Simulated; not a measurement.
# Dielectric response of AlP (110) films

How well do thin zincblende AlP (110) films screen a perpendicular field?

Program: an electronic-structure code. Level of theory: plane-wave DFT, PBE, built-in PAW, in the first sound run; inputs show where later runs differ. Results are calculated unless marked as measured.

### Step 1. Set-up

The cell holds 10 atoms: 5 Al and 5 P. Cell: a = 3.861 Å, b = 5.460 Å, c = 25.722 Å, α = 90.0°, β = 90.0°, γ = 90.0°. It derives from AlP (zincblende AlP). Vacuum lies along c.

Structure file:

```cif
data_structure
_symmetry_space_group_name_H-M 'P 1'
_symmetry_Int_Tables_number 1
_cell_length_a 3.8608
_cell_length_b 5.4600
_cell_length_c 25.7216
_cell_angle_alpha 90.000
_cell_angle_beta 90.000
_cell_angle_gamma 90.000
_cell_volume 542.21
loop_
_atom_site_label
_atom_site_type_symbol
_atom_site_fract_x
_atom_site_fract_y
_atom_site_fract_z
_atom_site_occupancy
Al1 Al 0.50000 0.50000 0.34990 1
P2 P 0.00000 0.75000 0.34990 1
Al3 Al 0.00000 0.00000 0.42495 1
P4 P 0.50000 0.25000 0.42495 1
Al5 Al 0.50000 0.50000 0.50000 1
P6 P 0.00000 0.75000 0.50000 1
Al7 Al 0.00000 0.00000 0.57505 1
P8 P 0.50000 0.25000 0.57505 1
Al9 Al 0.50000 0.50000 0.65010 1
P10 P 0.00000 0.75000 0.65010 1
```

### Step 2. Relaxation, 10 atoms, units 5

The structure is relaxed first, because levels and dipoles at a surface follow the positions of the outer atoms.

input.yaml reads:

```yaml
crystal:
  lattice:
    - [3.86080303, 0.0, 0.0]
    - [0.0, 5.46, 0.0]
    - [0.0, 0.0, 25.7216060506]
  atoms:
    - { symbol: Al, position: [0.5, 0.5, 0.3499003904] }
    - { symbol: P, position: [0.0, 0.75, 0.3499003904] }
    - { symbol: Al, position: [0.0, 0.0, 0.4249501952] }
    - { symbol: P, position: [0.5, 0.25, 0.4249501952] }
    - { symbol: Al, position: [0.5, 0.5, 0.5] }
    - { symbol: P, position: [0.0, 0.75, 0.5] }
    - { symbol: Al, position: [0.0, 0.0, 0.5750498048] }
    - { symbol: P, position: [0.5, 0.25, 0.5750498048] }
    - { symbol: Al, position: [0.5, 0.5, 0.6500996096] }
    - { symbol: P, position: [0.0, 0.75, 0.6500996096] }
kpoints:
  mp_grid: { grid: [8, 6, 1] }
hamiltonian:
  xc: pbe
scf:
  occupations: { method: fixed }
  convergence: { dr2_threshold: 1.0e-09 }
efield:
  axis: 3
  dipole_correction: true
  ramp_position: 0.97
  ramp_width: 0.06
relax:
  f_tol: 0.003
  max_steps: 100
output:
  write_potential: true
  write_density: true
  volumetric_format: npy
```

Launch:

```sh
$ dft run input.yaml --threads 4 --pin off --max-ram 12288MiB --backend cpu --events-out ev --progress --plain --runs-dir out
```

Numbers of over 12 decimals in the logs are rounded to 6 here.

The log of the run:

```text
Engine: dft, aarch64-unknown-linux-gnu
Pseudopotentials: kind: paw
Pseudopotential: Al, paw, valence charge 3, recommended cutoff 420 eV (normal), Al.paw
Pseudopotential: P, paw, valence charge 5, recommended cutoff 420 eV (normal), P.paw
Functional definition: PBE
  parameter kappa = 0.804
  parameter beta = 0.066725
  exchange = pbe_x(kappa = kappa, mu = beta*pi^2/3)
  correlation = pbe_c(beta = beta)
Crystal: 10 atoms, lattice volume = 542.211 Å³
Basis set: ecut = 420 eV, 10639 PW (Γ), exchange–correlation on 54×80×360 points (8 copies of the dense FFT grid, shifted against one another)
Bands: 30, of which v1, the nominal top of the filled ones, is band 20 counted from 1 (19 counted from 0)
Symmetry: 2 space group operations
k-points: 20 of 48 (time reversal used)
Non-local potential: Al, projectors of the file, l = 0: 2, l = 1: 2, l = 2: 1
Non-local potential: P, projectors of the file, l = 0: 2, l = 1: 2, l = 2: 2
PAW form: soft (Blöchl's): semilocal exchange-correlation on the pseudo side does not see the compensation charge
PAW one-centre angular grid: Al, 110 points (default); XC on 64 Gauss nodes
PAW one-centre angular grid: P, 110 points (default); XC on 64 Gauss nodes
Initial density: superposition of atomic densities (neutral atoms: chi_scale 0, normalization atom), corrected by the library's trained network
Initial wavefunctions: pseudopotential atomic-orbital guess
Functional: x = pbe(κ = 0.804, μ = 0.219515), c = pbe(β = 0.066725)
SCF iter   1: F=—  HF=-6468.433266 eV  |F-HF|=—  |Δ(HF+E_count)|=         —  Δρ=1.51e-3  dr2=2.54e-2  ethr=1.77e-3  p=-0.000 e·Å  D=-7.81e-16 V/Å  ΔV_dip=0.00 eV  dr2_dipole=4.72e-9  V_vac-E_F(+/−)=4.77/4.77 eV  ⟨swp⟩=5.3  Hψ=3013  notcnv=0  defer=160
efield: sawtooth ramp at fractional position 0.9700 (set: `efield.ramp_position`, or a place that a band, a saddle search or an elastic batch's reference lends), width 0.0600; the density the first Hamiltonian is built on has a dipole p = -0.000 e·Å; the dipole correction subtracts the counter field D = -7.81e-16 V/Å, which shifts the + side's vacuum level by +0.00 eV against the − side's; the planar-averaged density in the ramp window peaks in size at 2.5e-6 e/Å³
preconditioner: auto → Resta (q_TF=auto, 1.767 Å⁻¹)  ε∞=2.7  [insulator: Δε(μ)=0.682 eV  Ē_g=7.827 eV  n_scr=46 (ndim 8)  ℏωp=10.1 eV  f_vac=0.535  ε∞_Penn≈2.7  vacuum switching on, ρ_ref=4.4e-3 e/Å³]
SCF iter   2: F=—  HF=-6468.433302 eV  |F-HF|=—  |Δ(HF+E_count)|=   3.64e-5  Δρ=7.50e-4  dr2=4.81e-3  ethr=6.34e-5  p=0.000 e·Å  D=1.02e-5 V/Å  ΔV_dip=-0.00 eV  dr2_dipole=3.29e-8  V_vac-E_F(+/−)=4.75/4.75 eV  ⟨swp⟩=2.6  Hψ=1133  notcnv=0  defer=160  κ⁻¹=1.0e0(r=1)
density mixer auto → broyden: gapped, with many states about μ (density of states about μ 0.43 of a free-electron gas's, 46 screened modes)
SCF iter   3: F=—  HF=-6468.434351 eV  |F-HF|=—  |Δ(HF+E_count)|=   1.05e-3  Δρ=3.59e-4  dr2=1.28e-3  ethr=1.20e-5  p=-0.000 e·Å  D=-2.14e-5 V/Å  ΔV_dip=0.00 eV  dr2_dipole=6.83e-8  V_vac-E_F(+/−)=4.74/4.74 eV  ⟨swp⟩=3.1  Hψ=801  notcnv=0  defer=160  κ⁻¹=2.1e-1(r=2)
SCF iter   4: F=—  HF=-6468.434713 eV  |F-HF|=—  |Δ(HF+E_count)|=   3.62e-4  Δρ=1.48e-4  dr2=1.68e-4  ethr=3.20e-6  p=0.000 e·Å  D=1.65e-5 V/Å  ΔV_dip=-0.00 eV  dr2_dipole=5.10e-8  V_vac-E_F(+/−)=4.75/4.75 eV  ⟨swp⟩=2.3  Hψ=764  notcnv=0  defer=160  κ⁻¹=2.1e-2(r=3)
SCF iter   5: F=—  HF=-6468.434820 eV  |F-HF|=—  |Δ(HF+E_count)|=   1.08e-4  Δρ=4.16e-5  dr2=1.03e-5  ethr=4.21e-7  p=-0.000 e·Å  D=-2.67e-5 V/Å  ΔV_dip=0.00 eV  dr2_dipole=1.21e-7  V_vac-E_F(+/−)=4.75/4.75 eV  ⟨swp⟩=2.1  Hψ=865  notcnv=0  defer=160  κ⁻¹=1.2e-3(r=4)
SCF iter   6: F=—  HF=-6468.434826 eV  |F-HF|=—  |Δ(HF+E_count)|=   5.79e-6  Δρ=1.52e-5  dr2=1.98e-6  ethr=2.57e-8  p=0.000 e·Å  D=5.08e-5 V/Å  ΔV_dip=-0.00 eV  dr2_dipole=4.59e-7  V_vac-E_F(+/−)=4.75/4.75 eV  ⟨swp⟩=2.0  Hψ=880  notcnv=0  defer=160  κ⁻¹=3.0e-4(r=5)
SCF iter   7: F=—  HF=-6468.434751 eV  |F-HF|=—  |Δ(HF+E_count)|=   7.53e-5  Δρ=8.79e-6  dr2=5.77e-7  ethr=4.95e-9  p=-0.000 e·Å  D=-2.43e-5 V/Å  ΔV_dip=0.00 eV  dr2_dipole=1.03e-7  V_vac-E_F(+/−)=4.75/4.75 eV  ⟨swp⟩=2.5  Hψ=827  notcnv=0  defer=160  κ⁻¹=4.5e-5(r=6)
SCF iter   8: F=—  HF=-6468.434751 eV  |F-HF|=—  |Δ(HF+E_count)|=   7.46e-7  Δρ=2.24e-6  dr2=3.22e-8  ethr=1.44e-9  p=0.000 e·Å  D=1.56e-6 V/Å  ΔV_dip=-0.00 eV  dr2_dipole=4.87e-10  V_vac-E_F(+/−)=4.75/4.75 eV  ⟨swp⟩=2.0  Hψ=813  notcnv=0  defer=160  κ⁻¹=4.0e-6(r=7)
SCF iter   9: F=—  HF=-6468.434752 eV  |F-HF|=—  |Δ(HF+E_count)|=   5.35e-8  Δρ=7.10e-7  dr2=2.88e-9  ethr=8.04e-11  p=-0.000 e·Å  D=-1.77e-7 V/Å  ΔV_dip=0.00 eV  dr2_dipole=6.89e-12  V_vac-E_F(+/−)=4.75/4.75 eV  ⟨swp⟩=2.1  Hψ=938  notcnv=0  defer=160  κ⁻¹=2.3e-7(r=8)
SCF iter  10: F=-6468.434752 eV  HF=-6468.434752 eV  |F-HF|=6.38e-10  |Δ(HF+E_count)|=   4.25e-9  Δρ=2.27e-7  dr2=3.02e-10  ethr=2.50e-12  p=0.000 e·Å  D=7.82e-8 V/Å  ΔV_dip=-0.00 eV  dr2_dipole=1.80e-12  V_vac-E_F(+/−)=4.75/4.75 eV  ⟨swp⟩=9.3  Hψ=3571  notcnv=0
SCF 1 converged in 10 iterations: F = -6468.434752 eV  dr2 = 3.02e-10
  greatest PAW one-centre occupation: 0.788 electrons in one spin orbital (limit 2), on the P atom at site 9 (counted from 0), in its partial waves of l = 0
relax step   1: F+E_penalty+E_count = -6468.43475151 eV  Δ(F+E_penalty+E_count) = +0.000e0 eV  max|allowed force component| = 1.404e0 eV/Å  Δτ_max = 0.0000 Å  (10 SCF iters, accepted)
Initial density: handed on by an earlier stage of this run
Initial wavefunctions: those handed on with the density
iter 1 solved again at ethr=3.30e-4 eV; its pass at ethr=3.10e-3 eV (dr2=1.32e-1 eV) is discarded
SCF iter   1: F=—  HF=-6469.401749 eV  |F-HF|=—  |Δ(HF+E_count)|=         —  Δρ=3.81e-3  dr2=1.31e-1  ethr=3.30e-4  p=0.000 e·Å  D=7.82e-8 V/Å  ΔV_dip=-0.00 eV  dr2_dipole=2.47e-11  V_vac-E_F(+/−)=5.09/5.09 eV  ⟨swp⟩=1.0  Hψ=3082  notcnv=0  defer=153
efield: sawtooth ramp at fractional position 0.9700 (set: `efield.ramp_position`, or a place that a band, a saddle search or an elastic batch's reference lends), width 0.0600; the density the first Hamiltonian is built on has a dipole p = 0.000 e·Å; the dipole correction subtracts the counter field D = 7.82e-8 V/Å, which shifts the + side's vacuum level by -0.00 eV against the − side's; the planar-averaged density in the ramp window peaks in size at 8.1e-8 e/Å³
preconditioner: auto → Resta (q_TF=auto, 1.767 Å⁻¹)  ε∞=2.6  [insulator: Δε(μ)=1.408 eV  Ē_g=7.927 eV  n_scr=46 (ndim 8)  ℏωp=10.1 eV  f_vac=0.545  ε∞_Penn≈2.6  vacuum switching on, ρ_ref=4.6e-3 e/Å³]
[...]
SCF iter  11: F=-6469.783739 eV  HF=-6469.783739 eV  |F-HF|=6.09e-11  |Δ(HF+E_count)|=   1.11e-9  Δρ=1.03e-7  dr2=8.68e-11  ethr=2.50e-12  p=0.000 e·Å  D=4.46e-8 V/Å  ΔV_dip=-0.00 eV  dr2_dipole=3.71e-13  V_vac-E_F(+/−)=5.61/5.61 eV  ⟨swp⟩=8.7  Hψ=3344  notcnv=0
SCF 3 converged in 11 iterations: F = -6469.783739 eV  dr2 = 8.68e-11
  greatest PAW one-centre occupation: 0.799 electrons in one spin orbital (limit 2), on the P atom at site 9 (counted from 0), in its partial waves of l = 0
relax step   3: F+E_penalty+E_count = -6469.78373871 eV  Δ(F+E_penalty+E_count) = -3.883e-1 eV  max|allowed force component| = 2.637e-1 eV/Å  Δτ_max = 0.1980 Å  (11 SCF iters, accepted)
[...]
relax step   4: F+E_penalty+E_count = -6469.82330228 eV  Δ(F+E_penalty+E_count) = -3.956e-2 eV  max|allowed force component| = 5.280e-2 eV/Å  Δτ_max = 0.0950 Å  (10 SCF iters, accepted)
[...]
relax step   5: F+E_penalty+E_count = -6469.82418600 eV  Δ(F+E_penalty+E_count) = -8.837e-4 eV  max|allowed force component| = 1.217e-2 eV/Å  Δτ_max = 0.0080 Å  (7 SCF iters, accepted)
[...]
relax step   6: F+E_penalty+E_count = -6469.82423127 eV  Δ(F+E_penalty+E_count) = -4.526e-5 eV  max|allowed force component| = 4.493e-3 eV/Å  Δτ_max = 0.0026 Å  (7 SCF iters, accepted)
SCF iter   1: F=—  HF=-6469.824315 eV  |F-HF|=—  |Δ(HF+E_count)|=         —  Δρ=1.28e-5  dr2=1.67e-6  ethr=2.32e-8  p=-0.000 e·Å  D=-8.13e-7 V/Å  ΔV_dip=0.00 eV  dr2_dipole=1.21e-10  V_vac-E_F(+/−)=5.65/5.65 eV  ⟨swp⟩=2.0  Hψ=1320  notcnv=0  defer=152
efield: sawtooth ramp at fractional position 0.9700 (set: `efield.ramp_position`, or a place that a band, a saddle search or an elastic batch's reference lends), width 0.0600; the density the first Hamiltonian is built on has a dipole p = -0.000 e·Å; the dipole correction subtracts the counter field D = -8.13e-7 V/Å, which shifts the + side's vacuum level by +0.00 eV against the − side's; the planar-averaged density in the ramp window peaks in size at 3.2e-8 e/Å³
preconditioner: auto → Resta (q_TF=auto, 1.767 Å⁻¹)  ε∞=2.6  [insulator: Δε(μ)=0.988 eV  Ē_g=7.992 eV  n_scr=46 (ndim 8)  ℏωp=10.1 eV  f_vac=0.547  ε∞_Penn≈2.6  vacuum switching on, ρ_ref=4.6e-3 e/Å³]
SCF iter   2: F=—  HF=-6469.824233 eV  |F-HF|=—  |Δ(HF+E_count)|=   8.26e-5  Δρ=5.37e-6  dr2=2.80e-7  ethr=4.17e-9  p=0.000 e·Å  D=9.78e-7 V/Å  ΔV_dip=-0.00 eV  dr2_dipole=7.96e-11  V_vac-E_F(+/−)=5.65/5.65 eV  ⟨swp⟩=2.8  Hψ=1060  notcnv=0  defer=144  κ⁻¹=1.0e0(r=1)
density mixer auto → broyden: gapped, where msr1 would fit the directions that read negative (density of states about μ 0.15 of a free-electron gas's, 46 screened modes)
SCF iter   3: F=—  HF=-6469.824233 eV  |F-HF|=—  |Δ(HF+E_count)|=   2.88e-8  Δρ=3.55e-6  dr2=6.46e-8  ethr=7.00e-10  p=-0.000 e·Å  D=-3.30e-7 V/Å  ΔV_dip=0.00 eV  dr2_dipole=3.33e-11  V_vac-E_F(+/−)=5.65/5.65 eV  ⟨swp⟩=2.0  Hψ=664  notcnv=0  defer=144  κ⁻¹=7.5e-2(r=2)
SCF iter   4: F=—  HF=-6469.824233 eV  |F-HF|=—  |Δ(HF+E_count)|=   1.68e-9  Δρ=1.10e-6  dr2=6.95e-9  ethr=1.62e-10  p=0.000 e·Å  D=6.60e-7 V/Å  ΔV_dip=-0.00 eV  dr2_dipole=3.07e-11  V_vac-E_F(+/−)=5.65/5.65 eV  ⟨swp⟩=2.1  Hψ=901  notcnv=0  defer=144  κ⁻¹=7.2e-3(r=3)
SCF iter   5: F=-6469.824233 eV  HF=-6469.824233 eV  |F-HF|=3.73e-11  |Δ(HF+E_count)|=  7.61e-10  Δρ=2.22e-7  dr2=4.39e-10  ethr=2.50e-12  p=-0.000 e·Å  D=-5.20e-7 V/Å  ΔV_dip=0.00 eV  dr2_dipole=6.24e-11  V_vac-E_F(+/−)=5.65/5.65 eV  ⟨swp⟩=7.3  Hψ=3729  notcnv=0
SCF 7 converged in 5 iterations: F = -6469.824233 eV  dr2 = 4.39e-10
relax step   7: F+E_penalty+E_count = -6469.82423269 eV  Δ(F+E_penalty+E_count) = -1.418e-6 eV  max|allowed force component| = 4.359e-4 eV/Å  Δτ_max = 0.0004 Å  (5 SCF iters, accepted)
NSCF: frozen V_eff on 20 k-points
the band table was solved once a step of the walk had ended and its energy, with any forces and stress, was formed, with the checks that follow a solve (4735 applications of the Hamiltonian). They found nothing against the state; the energy, forces and stress were not computed again (output.eigenvalues in the input reference)
WARN: The output density's exchange-correlation potential varies sharply where the density is thin. Do not read a vacuum level from v_tot or v_xc, or from such a field of the output density. On a cell that repeats whose density bears no net charge and no dipole along the vacuum's axis use v_es (v_loc + v_h of the components); under efield.dipole_correction with no amplitude use v_es + v_field, which holds any externa [...]
SCF converged after 5 iterations
Stability not checked: this state was not tested for a lower state beside it, because the mixer in use, unlike msr1, does not test its closes by its own steps (another_mixer; see scf.mixing.algorithm and scf.lower_state_search)
Free energy (F): -6469.824233 eV
Harris-Foulkes:  -6469.824233 eV  (|F-HF|=3.73e-11)
Internal energy: -6469.824233 eV  (E = F + TS)
E sigma→0 (E₀):  -6469.824233 eV
Fermi energy:    -1.615768 eV
Dipole field:    D = 0.000006 V/Å  (p = 0.000018 e·Å, saw-weighted, corrected)
Work function:   Φ+ = 5.6491 eV   Φ− = 5.6492 eV
Levels:          The Fermi level and band energies are counted from a zero that moves with the ramp; work functions are not
--- Per-component energies (eV) ---
  E_band       = -232.700053
  E_kinetic    = 460.949913
  E_local      = -11851.187996  (includes V_loc(G=0)·N_el)
  E_nonlocal   = 222.998849
  E_hartree    = 5717.765856
  E_xc         = -503.399324
  E_vxc        = -444.477108  (∫ρ·V_xc dr)
  E_paw        = -5184.128751  (= ΣΔE_a)
  E_vpaw       = -56.515083  (= ΣTr[D̂ρ^β])
  E_aug_tail   = 0.000005  (compensation charges beyond the density's cutoff)
  E_efield     = 0.000000  (sawtooth field / dipole correction)
  E_vefield    = 0.000000  (∫n·V_field dr)
  E_ewald      = 4667.177216
  E_smearing   = -0.000000  (= −TS)
  E_closure    = 0.000000  (closes the sum)
  Σ components = -6469.824233   (vs F -6469.824233, Δ=0.00e0)
--- Forces (eV/Å), atoms counted from 1 ---
  atom   1  Al     0.00000000     0.00008329    -0.00003257
  atom   2  P      0.00000000     0.00012279     0.00005625
  atom   3  Al     0.00000000    -0.00001105     0.00001452
  atom   4  P      0.00000000     0.00006827     0.00025628
  atom   5  Al     0.00000000    -0.00043535    -0.00000241
  atom   6  P      0.00000000    -0.00008431     0.00000148
  atom   7  Al     0.00000000    -0.00001169    -0.00001889
  atom   8  P      0.00000000     0.00006871    -0.00025519
  atom   9  Al     0.00000000     0.00008222     0.00002970
  atom  10  P      0.00000000     0.00012243    -0.00005681
  max |Σ_I F_I| component: 7.64e-6 eV/Å
--- Band table (eV; the first three rows and the last of 20) ---
  k-point 0: bands = [... 16 lower, -2.0080, -1.8928, -1.8866, -1.6158, 0.1677, 0.8726, 0.8778, 1.5270, ... 6 higher]
  k-point 1: bands = [... 16 lower, -2.1288, -1.9737, -1.8521, -1.7996, 0.3062, 0.9857, 1.1249, 1.5888, ... 6 higher]
  k-point 2: bands = [... 16 lower, -2.2108, -2.1897, -2.1416, -1.8401, 0.6557, 1.1512, 1.3020, 1.5096, ... 6 higher]
  k-point 19: bands = [... 16 lower, -2.9327, -2.6909, -2.0368, -1.8881, 0.3828, 1.0717, 1.7765, 2.1205, ... 6 higher]
--- Relaxed structure (7 steps of the walk, 7 accepted, 0 SCFs on fresh bases) ---
  F+E_penalty+E_count = -6469.82423269 eV   max|allowed force component| = 4.359e-4 eV/Å
  atoms:
    - { symbol: Al, position: [0.5, 0.553672, 0.365134] }
    - { symbol: P, position: [0.0, 0.759540, 0.340475] }
    - { symbol: Al, position: [0.0, -0.025342, 0.420914] }
    - { symbol: P, position: [0.5, 0.228223, 0.424178] }
    - { symbol: Al, position: [0.5, 0.480484, 0.500000] }
    - { symbol: P, position: [0.0, 0.737331, 0.500000] }
    - { symbol: Al, position: [0.0, -0.025342, 0.579086] }
    - { symbol: P, position: [0.5, 0.228223, 0.575822] }
    - { symbol: Al, position: [0.5, 0.553672, 0.634866] }
    - { symbol: P, position: [0.0, 0.759540, 0.659525] }
```

Run time: 42 s. Hardware: 4 threads of Arm Neoverse V2, shared host; peak memory 0.88 GiB; 2.8 min of CPU time.

The steps of the relaxation:

```tsv
step	energy less that of the first step (eV)	largest force component (eV/Å)
1	0.0000	1.4039
2	-0.9607	0.8976
3	-1.3490	0.2637
4	-1.3885	0.0528
5	-1.3894	0.0122
6	-1.3895	0.0045
7	-1.3895	0.0004
```

The run keeps the 2 symmetry operations that it works with, so distortions that break them were not tested.

The atoms that moved most (Å):

```tsv
atom	dx	dy	dz	length
Al9	0.000	0.293	-0.392	0.489
Al1	0.000	0.293	0.392	0.489
P10	0.000	0.052	0.242	0.248
P2	0.000	0.052	-0.242	0.248
Al3	0.000	-0.138	-0.104	0.173
Al7	0.000	-0.138	0.104	0.173
P4	0.000	-0.119	-0.020	0.121
P8	0.000	-0.119	0.020	0.121
```

The relaxed structure:

```cif
data_structure
_symmetry_space_group_name_H-M 'P 1'
_symmetry_Int_Tables_number 1
_cell_length_a 3.8608
_cell_length_b 5.4600
_cell_length_c 25.7216
_cell_angle_alpha 90.000
_cell_angle_beta 90.000
_cell_angle_gamma 90.000
_cell_volume 542.21
loop_
_atom_site_label
_atom_site_type_symbol
_atom_site_fract_x
_atom_site_fract_y
_atom_site_fract_z
_atom_site_occupancy
Al1 Al 0.50000 0.55367 0.36513 1
P2 P 0.00000 0.75954 0.34048 1
Al3 Al 0.00000 0.97466 0.42091 1
P4 P 0.50000 0.22822 0.42418 1
Al5 Al 0.50000 0.48048 0.50000 1
P6 P 0.00000 0.73733 0.50000 1
Al7 Al 0.00000 0.97466 0.57909 1
P8 P 0.50000 0.22822 0.57582 1
Al9 Al 0.50000 0.55367 0.63487 1
P10 P 0.00000 0.75954 0.65952 1
```

Numbers from this step:

```yaml
gap_on_the_k_mesh: 0.9875 eV
dipole_along_the_normal: 1.78e-5 e·Å
ionisation_energy_upper_face: 5.649 eV
electron_affinity_upper_face: 4.662 eV
```

Running mean over 1.93 Å of the planar mean; the ramp of the sawtooth is left out. Table of electron's electrostatic potential energy less the highest filled level by z:

z (Å), electron's electrostatic potential energy less the highest filled level (eV) and a bar from the least value:
```
      3.5       5.65 ##############################
      4.0       5.65 ##############################
      4.5       5.65 ##############################
      5.0       5.65 ##############################
      5.5       5.64 ##############################
      6.0       5.62 ##############################
      6.5       5.53 ##############################
      7.0       5.18 ############################
      7.5       3.88 ########################
      8.0       1.44 ################
      8.5      -0.73 #########
      9.0      -2.04 #####
      9.5      -2.70 ###
     10.0      -3.05 #
     10.5      -3.48 
     11.0      -3.24 #
     11.5      -2.80 ##
     12.0      -2.64 ###
     12.5      -2.66 ###
     13.0      -2.69 ###
     13.5      -2.63 ###
     14.0      -2.70 ###
     14.5      -3.01 ##
     15.0      -3.49 
     15.5      -3.25 #
     16.0      -2.86 ##
     16.5      -2.41 ####
     17.0      -1.39 #######
     17.5       0.36 #############
     18.0       2.89 #####################
     18.5       4.77 ###########################
     19.0       5.43 #############################
     19.5       5.60 ##############################
     20.0       5.64 ##############################
     20.5       5.65 ##############################
     21.0       5.65 ##############################
     21.5       5.65 ##############################
     22.0       5.65 ##############################
     22.5       5.65 ##############################
```

The relaxation took 7 steps and lowered the energy by 1.4 eV; the largest force on the free atoms ends at 4.4e-4 eV/Å.

The gap is 0.99 eV, with the valence edge 5.65 eV and the conduction edge 4.66 eV under the upper vacuum level.

(Part 1 of 5 ends here.)

[Logs are printed without paths, hosts, clocks, repeated set-up lines and the standing remarks that a program may print on its own settings, such as how far it seeks lower states.]

[Hosts, paths, dates, database ids (printed as entryN), source tags and the programs' standing remarks are cut or masked in the printed files.]

[Maps of the electrostatic potential energy from the program leave out the sawtooth potential of an applied field or a dipole correction, so their vacuum need not be flat; planar profiles and work functions include it.]
